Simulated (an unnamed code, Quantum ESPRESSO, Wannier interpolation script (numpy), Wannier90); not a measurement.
# Spin Hall response of 1T TaS2 monolayer, part 2 of 2

Wanted: a Wannier model of 1T TaS2 monolayer with spin–orbit coupling and its spin Hall conductivity.

Quantum ESPRESSO and Wannier90; PBE, plane waves, spinors with spin–orbit coupling; Wannier interpolation.

So far. Step 4 (The state with spin–orbit coupling): The run, held to time reversal, converged; its Fermi energy lies at 0.54 eV on this program's zero.

## 8. Wannier90

Level of this step: PBE plane-wave DFT on spinors with spin-orbit coupling, PseudoDojo norm-conserving fully relativistic potentials; Wannier functions (Wannier90).

The subspace is chosen for smoothness across the zone with the frozen states kept; with no localisation steps the functions are the projections of the trial orbitals on that subspace.

w.win reads:

```
num_wann = 28
num_bands = 94
exclude_bands = 1-8
dis_win_max = 21.36
dis_froz_max = 3.54
dis_num_iter = 100
dis_conv_tol = 1e-7
dis_mix_ratio = 0.8
num_iter = 0
conv_tol = 1e-6
conv_window = 4
num_print_cycles = 50
guiding_centres = true
spinors = true
spn_formatted = true
write_u_matrices = true
begin projections
f=0.000000,-0.000000,0.500000:s;d
f=0.333333,0.666667,0.594752:s;p
f=0.666667,0.333333,0.405248:s;p
end projections
begin unit_cell_cart
ang
 3.38219653 0.00000000 0.00000000
 -1.69109827 2.92906812 -0.00000000
 0.00000000 -0.00000000 16.17000000
end unit_cell_cart
begin atoms_frac
Ta 0.00000000 -0.00000000 0.50000000
S 0.33333333 0.66666667 0.59475214
S 0.66666667 0.33333333 0.40524786
end atoms_frac
mp_grid = 5 5 1
begin kpoints
 0.0000000000 0.0000000000 0.0000000000
 0.0000000000 0.2000000000 0.0000000000
 0.0000000000 0.4000000000 0.0000000000
 ... (the rest of the uniform mesh)
end kpoints
```

Started as:

```
$ OMP_NUM_THREADS=1 mpirun -n 4 wannier90.x w > wannier90.out
```

The log of the run:

```text
[excerpt: banners, tables of k-points and intermediate centres left out]
                                    SYSTEM
                                    ------
                              Lattice Vectors (Ang)
                    a_1     3.382197   0.000000   0.000000
                    a_2    -1.691098   2.929068  -0.000000
                    a_3     0.000000  -0.000000  16.170000
                   Unit Cell Volume:     160.19108  (Ang^3)
                        Reciprocal-Space Vectors (Ang^-1)
                    b_1     1.857723   1.072557   0.000000
                    b_2    -0.000000   2.145114   0.000000
                    b_3    -0.000000   0.000000   0.388571
 *----------------------------------------------------------------------------*
 |   Site       Fractional Coordinate          Cartesian Coordinate (Ang)     |
 +----------------------------------------------------------------------------+
 | ta   1   0.00000   0.00000   0.50000   |    0.00000   0.00000   8.08500    |
 | s    1   0.33333   0.66667   0.59475   |   -0.00000   1.95271   9.61714    |
 | s    2   0.66667   0.33333   0.40525   |    1.69110   0.97636   6.55286    |
 *----------------------------------------------------------------------------*
                                ------------
                                K-POINT GRID
                                ------------
             Grid size =  5 x  5 x  1      Total points =   25
 *---------------------------------- MAIN ------------------------------------*
 |  Number of Wannier Functions               :                28             |
 |  Number of Objective Wannier Functions     :                28             |
[... cut ...]
 | Iter  Delta Spread     RMS Gradient      Spread (Ang^2)  |<-- CONV
 +--------------------------------------------------------------------+<-- CONV
 Initial State
      0     0.425E+02     0.0000000000       42.4778220464  <-- CONV
 Final State
  WF centre and spread    1  ( -0.000000, -0.000000,  8.085000 )     2.64160467
  WF centre and spread    2  (  0.000000, -0.000000,  8.085000 )     2.64160467
  WF centre and spread    3  (  0.000000,  0.000000,  8.085000 )     1.90597210
  WF centre and spread    4  ( -0.000000,  0.000000,  8.085000 )     1.90597210
  WF centre and spread    5  ( -0.000000,  0.000000,  8.085000 )     1.30116769
  WF centre and spread    6  (  0.000000, -0.000000,  8.085000 )     1.30116769
  WF centre and spread    7  (  0.000000, -0.000000,  8.085000 )     1.30116703
  WF centre and spread    8  ( -0.000000, -0.000000,  8.085000 )     1.30116703
  WF centre and spread    9  ( -0.000000, -0.000000,  8.085000 )     1.67811858
  WF centre and spread   10  (  0.000000, -0.000000,  8.085000 )     1.67811858
  WF centre and spread   11  ( -0.000000, -0.000000,  8.085000 )     1.67811786
  WF centre and spread   12  (  0.000000,  0.000000,  8.085000 )     1.67811786
  WF centre and spread   13  ( -0.000016,  1.952721,  9.602563 )     1.01080582
  WF centre and spread   14  ( -0.000016,  1.952721,  9.602563 )     1.01080583
  WF centre and spread   15  ( -0.000000,  1.952712,  9.646306 )     1.47847828
  WF centre and spread   16  ( -0.000000,  1.952712,  9.646306 )     1.47847828
  WF centre and spread   17  (  0.000015,  1.970766,  9.571462 )     1.43854259
  WF centre and spread   18  (  0.000015,  1.970766,  9.571462 )     1.43854259
  WF centre and spread   19  ( -0.000000,  1.934153,  9.571462 )     1.43855489
  WF centre and spread   20  ( -0.000000,  1.934153,  9.571462 )     1.43855490
  WF centre and spread   21  (  1.691114,  0.976347,  6.567437 )     1.01080581
  WF centre and spread   22  (  1.691114,  0.976347,  6.567437 )     1.01080580
  WF centre and spread   23  (  1.691099,  0.976356,  6.523694 )     1.47847826
  WF centre and spread   24  (  1.691099,  0.976356,  6.523694 )     1.47847826
  WF centre and spread   25  (  1.691083,  0.958303,  6.598538 )     1.43854257
  WF centre and spread   26  (  1.691083,  0.958303,  6.598538 )     1.43854257
  WF centre and spread   27  (  1.691099,  0.994915,  6.598538 )     1.43855486
  WF centre and spread   28  (  1.691099,  0.994915,  6.598538 )     1.43855485
  Sum of centres and spreads ( 13.528786, 23.432545,226.380000 )    42.47782202
         Spreads (Ang^2)       Omega I      =    33.017278762
        ================       Omega D      =     0.027635717
                               Omega OD     =     9.432907567
    Final Spread (Ang^2)       Omega Total  =    42.477822046
 Writing checkpoint file w.chk... done
 *---------------------------------------------------------------------------*
 |                               PLOTTING                                    |
 *---------------------------------------------------------------------------*
 All done: wannier90 exiting
```

Read from the output:

```yaml
gauge_invariant_spread: 33.02 Å²
diagonal_spread: 0.02764 Å²
off_diagonal_spread: 9.433 Å²
total_spread: 42.48 Å²
```

## 9. Check of the interpolation

Before any sum the model is held against the path.

w.win reads:

```
(the same file with)
geninterp = true
```

Started as:

```
$ OMP_NUM_THREADS=1 postw90.x w > geninterp.out
```

The log of the run:

```text
[excerpt: banners, tables of k-points and intermediate centres left out]
                                    SYSTEM
                                    ------
                              Lattice Vectors (Ang)
                    a_1     3.382197   0.000000   0.000000
                    a_2    -1.691098   2.929068  -0.000000
                    a_3     0.000000  -0.000000  16.170000
                   Unit Cell Volume:     160.19108  (Ang^3)
                        Reciprocal-Space Vectors (Ang^-1)
                    b_1     1.857723   1.072557   0.000000
                    b_2    -0.000000   2.145114   0.000000
                    b_3    -0.000000   0.000000   0.388571
 *----------------------------------------------------------------------------*
 |   Site       Fractional Coordinate          Cartesian Coordinate (Ang)     |
 +----------------------------------------------------------------------------+
 | ta   1   0.00000   0.00000   0.50000   |    0.00000   0.00000   8.08500    |
 | s    1   0.33333   0.66667   0.59475   |   -0.00000   1.95271   9.61714    |
 | s    2   0.66667   0.33333   0.40525   |    1.69110   0.97636   6.55286    |
 *----------------------------------------------------------------------------*
 *-------------------------------- POSTW90 -----------------------------------*
 |  Number of Wannier Functions               :                28             |
 |  Number of electrons per state             :                 1             |
 |  Scissor shift applied to conduction bands :             0.000             |
 |  Number of valence bands                   :       not defined             |
 |  Fermi energy (eV)                         :             0.000             |
 |  Output verbosity (1=low, 5=high)          :                 1             |
[... cut ...]
 *----------------------------------------------------------------------------*
 *----------------------------------------------------------------------------*
 *------------------------Generic Band Interpolation--------------------------*
 |  Compute Properties at given k-points      :                 T             |
 |  Calculate band gradients                  :                 F             |
 |  Write data into a single file             :                 T             |
 *----------------------------------------------------------------------------*
 *---------------------------------- K-MESH ----------------------------------*
 +----------------------------------------------------------------------------+
 |                    Distance to Nearest-Neighbour Shells                    |
 |                    ------------------------------------                    |
 |          Shell             Distance (Ang^-1)          Multiplicity         |
 |          -----             -----------------          ------------         |
 +----------------------------------------------------------------------------+
 | The b-vectors are chosen automatically                                     |
 | The following shells are used:                       1,  2                 |
 +----------------------------------------------------------------------------+
 |                        Shell   # Nearest-Neighbours                        |
 |                        -----   --------------------                        |
 |                          1               2                                 |
 |                          2               6                                 |
 +----------------------------------------------------------------------------+
 | Completeness relation is fully satisfied [Eq. (B1), PRB 56, 12847 (1997)]  |
 +----------------------------------------------------------------------------+
 |                  b_k Vectors (Ang^-1) and Weights (Ang^2)                  |
 |                  ----------------------------------------                  |
 |            No.         b_k(x)      b_k(y)      b_k(z)        w_b           |
 |            ---        --------------------------------     --------        |
 +----------------------------------------------------------------------------+
 |                           b_k Directions (Ang^-1)                          |
 |                           -----------------------                          |
 |            No.           x           y           z                         |
 |            ---        --------------------------------                     |
 +----------------------------------------------------------------------------+
 Reading restart information from file w.chk :
 written on   at 22:21:30 ... done
 *---------------------------------------------------------------------------*
 |                      Generic Band Interpolation routines                  |
 *---------------------------------------------------------------------------*
 |                                All done.                                  |
 *---------------------------------------------------------------------------*
 *===========================================================================*
 *===========================================================================*
 All done: postw90 exiting
```

Wannier model against the run's bands. Electronic bands along the path, in eV, zero at the Fermi level; # counts the bands kept:

| point | #11 | #12 | #13 | #14 | #15 | #16 | #17 | #18 |
| --- | --- | --- | --- | --- | --- | --- | --- | --- |
| Γ | -0.74 | -0.74 | 0.02 | 0.02 | 0.11 | 0.11 | 0.53 | 0.53 |
| halfway | -1.98 | -1.98 | -0.50 | -0.50 | 1.55 | 1.55 | 1.81 | 1.81 |
| M | -1.94 | -1.94 | -1.07 | -1.07 | 2.23 | 2.23 | 2.66 | 2.66 |
| halfway | -2.87 | -2.87 | 0.07 | 0.07 | 2.07 | 2.07 | 2.44 | 2.44 |
| K | -3.40 | -3.40 | 1.40 | 1.40 | 1.56 | 1.56 | 1.88 | 1.88 |
| halfway | -2.06 | -2.06 | 0.29 | 0.29 | 0.76 | 0.76 | 2.42 | 2.42 |
| Γ | -0.74 | -0.74 | 0.02 | 0.02 | 0.11 | 0.11 | 0.53 | 0.53 |

The same for DFT:

| point | #11 | #12 | #13 | #14 | #15 | #16 | #17 | #18 |
| --- | --- | --- | --- | --- | --- | --- | --- | --- |
| Γ | -0.74 | -0.74 | 0.02 | 0.02 | 0.11 | 0.11 | 0.53 | 0.53 |
| M | -1.98 | -1.98 | -1.06 | -1.06 | 2.35 | 2.35 | 3.00 | 3.00 |
| K | -3.39 | -3.39 | 1.29 | 1.29 | 1.49 | 1.49 | 1.79 | 1.79 |
| Γ | -0.74 | -0.74 | 0.02 | 0.02 | 0.11 | 0.11 | 0.53 | 0.53 |

This step gave:

* miss along the path near the Fermi energy, r.m.s.: 0.0311 eV
* miss along the path near the Fermi energy, largest: 0.1099 eV

## 10. Interpolation on dense meshes

Now the model is summed over the zone. Several meshes show the convergence; the finer ones use the symmetry of the state to skip equivalent points.

A script takes Wannier90's subspace and gauge as they are, with no iterations of its own, and reads the exact spin matrices. Pairs of states closer than 0.02 eV are damped in the spin and orbital sums (the key broadening serves the optics alone). Meshes are rounded to multiples of the Wannier mesh, and the results are averaged over the point group, which imposes its zeros and equalities. The cell holds 16.2 Å along the normal, vacuum included. Logs give S/cm of that cell; tables and results give the sheet's conductance, and components with a current or field along the normal have no meaning.

berry.in reads:

```
seed = w
model = wannier90
reduce_mesh = true
fermi_energy = 0.54434
temperature = 100
threads = 4
electrons = 17
meshes = 55 55 1  120 120 1  180 180 1
outer_window = -14.32 21.36
frozen_window = -14.32 3.54
broadening = 0.2
```

Started as:

```
$ python berry.py berry.in
```

The log of the run:

```text
Wannier interpolation of Berry-phase quantities

 bands 94, functions 28, k-points 25 (5 5 1), neighbours 8
 states in the outer window: 74 to 92; frozen: 22 to 22
 subspace: Omega_I = 33.0173 A^2 [...]; least singular value of the projections 2.69e-01; [...]; share on the trial orbitals 0.9685
 total spread 42.4778 A^2
   n      centre (A)                     spread (A^2)
   1    0.0000    0.0000    8.0850     2.6416
   2    0.0000    0.0000    8.0850     2.6416
   3    0.0000    0.0000    8.0850     1.9060
   4    0.0000    0.0000    8.0850     1.9060
   5    0.0000    0.0000    8.0850     1.3012
   6    0.0000    0.0000    8.0850     1.3012
[...]
sums are averaged over 24 operations of the point group (12 with time reversal)
 Fermi level of the model for 17 electrons at 100 K: 0.5450 eV (+1 meV from the typed one)
 model ready after 1 s

 anomalous Hall conductivity at the Fermi level (S/cm)
   mesh            T = 0: yz          zx          xy    |  T: yz          zx          xy       seconds   points summed
   55   55    1          0.0         0.0         0.0  |         0.0         0.0         0.0       0.9      3025
  120  120    1          0.0         0.0         0.0  |         0.0         0.0         0.0       0.5      1525
  180  180    1          0.0         0.0         0.0  |         0.0         0.0         0.0       0.9      3175
 mesh 55 55 1: spin Hall z:xy x:yz y:zx     -21.3      -9.6     -10.0; orbital      24.8      47.9      39.6; Nernst   0.000   0.000   0.000
 mesh 120 120 1: spin Hall z:xy x:yz y:zx     -21.2      -9.6     -10.0; orbital      24.7      47.9      39.9; Nernst   0.000   0.000   0.000
 mesh 180 180 1: spin Hall z:xy x:yz y:zx     -21.3      -9.6     -10.0; orbital      24.7      47.9      40.3; Nernst   0.000   0.000   0.000
 largest part removed by the averaging on the shifted mesh 55 55 1 (noise of model and mesh): ahc 0, shc 0, ohc 1

 at the Fermi level, T = 100 K: states below 17.000, density of states 1.514 /eV a cell
[...]
plasma energies xx yy zz (eV):    3.353    3.353    0.000
[...]
spin Hall conductivity ((hbar/e) S/cm); rows current, columns field
   x        -1.7        0.0        0.0
             0.0        1.7       -9.6
             0.0       10.0        0.0
   y         0.0        1.7        9.6
             1.7        0.0        0.0
           -10.0        0.0        0.0
   z         0.0      -21.3        0.0
            21.3        0.0        0.0
             0.0        0.0        0.0
 orbital (atom-centred) Hall conductivity ((hbar/e) S/cm); rows current, columns field
   x      -101.7        0.0        0.0
             0.0      101.7       47.9
             0.0      -40.3        0.0
   y         0.0      101.7      -47.9
           101.7        0.0        0.0
            40.3        0.0        0.0
   z         0.0       24.7        0.0
           -24.7        0.0        0.0
             0.0        0.0        0.0
[...]
done after 3 s
```

Run time: 3.7 s. Hardware: 4 threads; peak memory 0.19 GiB.

The model follows the run's bands within 1.5 eV of the Fermi energy to 31 meV r.m.s. and 110 meV at worst, inside the 50 and 400 meV that were set as limits.

On the meshes from coarse to fine the spin Hall component z:xy at 100 K reads -0.089, -0.088 and -0.089 (hbar/e) e²/h. The value is small.

T = 100 K, mesh [180, 180, 1]. Table of spin Hall conductivity, z:xy by shift of the Fermi energy, zero at the neutral filling:

| shift of the Fermi energy (eV) | spin Hall conductivity, z:xy ((hbar/e) e²/h) |
| --- | --- |
| -1.50 | 0.151 |
| -1.40 | 0.167 |
| -1.30 | 0.194 |
| -1.20 | 0.229 |
| -1.10 | 0.27 |
| -1.00 | 0.275 |
| -0.90 | 0.158 |
| -0.80 | -0.04 |
| -0.65 | -0.057 |
| -0.55 | -0.061 |
| -0.45 | -0.064 |
| -0.35 | -0.067 |
| -0.25 | -0.07 |
| -0.15 | -0.075 |
| -0.05 | -0.082 |
| 0.00 | -0.089 |
| 0.05 | -0.139 |
| 0.15 | -0.18 |
| 0.25 | -0.103 |
| 0.35 | -0.134 |
| 0.45 | -0.154 |
| 0.55 | -0.174 |
| 0.65 | -0.238 |
| 0.80 | -0.286 |
| 0.90 | -0.285 |
| 1.00 | -0.295 |
| 1.10 | -0.31 |
| 1.20 | -0.313 |
| 1.30 | -0.254 |
| 1.40 | 0.033 |
| 1.50 | 0.055 |

The orbital current is built from atom-centred L of all projected shells; its size, and at times its sign, hang on that choice and on the model.

T = 100 K, mesh [180, 180, 1]. Table of orbital Hall conductivity, z:xy by shift of the Fermi energy, zero at the neutral filling:

shift of the Fermi energy (eV), orbital Hall conductivity, z:xy ((hbar/e) e²/h) and a bar from the least value:
```
    -1.50      -0.56 #####################
    -1.40      -0.68 #####################
    -1.30      -0.76 ####################
    -1.20      -0.85 ####################
    -1.10      -0.94 ###################
    -1.00      -0.78 ####################
    -0.90      -0.60 #####################
    -0.80      -0.43 ######################
    -0.65      -0.18 ########################
    -0.55      -0.06 ########################
    -0.45       0.02 #########################
    -0.35       0.07 #########################
    -0.25       0.10 #########################
    -0.15       0.12 #########################
    -0.05       0.11 #########################
     0.00       0.10 #########################
     0.05       0.11 #########################
     0.15       0.52 ############################
     0.25       0.89 ##############################
     0.35       0.04 #########################
     0.45      -0.89 ###################
     0.55      -1.83 ##############
     0.65      -2.75 ########
     0.80      -3.93 #
     0.90      -4.13 
     1.00      -4.18 
     1.10      -4.08 #
     1.20      -3.94 #
     1.30      -3.87 ##
     1.40      -4.06 #
     1.50      -3.25 #####
```

## 11. Summary of results

```
spin Hall conductivity z:xy (spin:current,field) at 100 K                       : -0.089 (hbar/e) e²/h
orbital Hall conductivity z:xy at 100 K, atom-centred L of all projected shells : 0.103 (hbar/e) e²/h
Wannier functions                                                               : 28, miss along the path 31 meV r.m.s. near the Fermi energy
```

The spin Hall conductivity z:xy is -0.089 (hbar/e) e²/h. Only the intrinsic part is computed; wherever there are carriers, scattering adds side-jump and skew parts of either sign.

[Logs and program files are shortened in this print: banners, set-up blocks, solver, clock and traceback lines can be left out without a mark of their own.]

[Logs are printed without paths, hosts, clocks, repeated set-up lines and the standing remarks that a program may print on its own settings, such as how far it seeks lower states.]

[Hosts, paths, dates, database ids (printed as entryN), source tags and the programs' standing remarks are cut or masked in the printed files.]

[Where a cell is said to come from a database of computed structures, the database is the Materials Project.]

[Lattice constants of own cells that a recipe calls measured were typed without a cited source.]

[This study's Quantum ESPRESSO runs used version 7.5.]
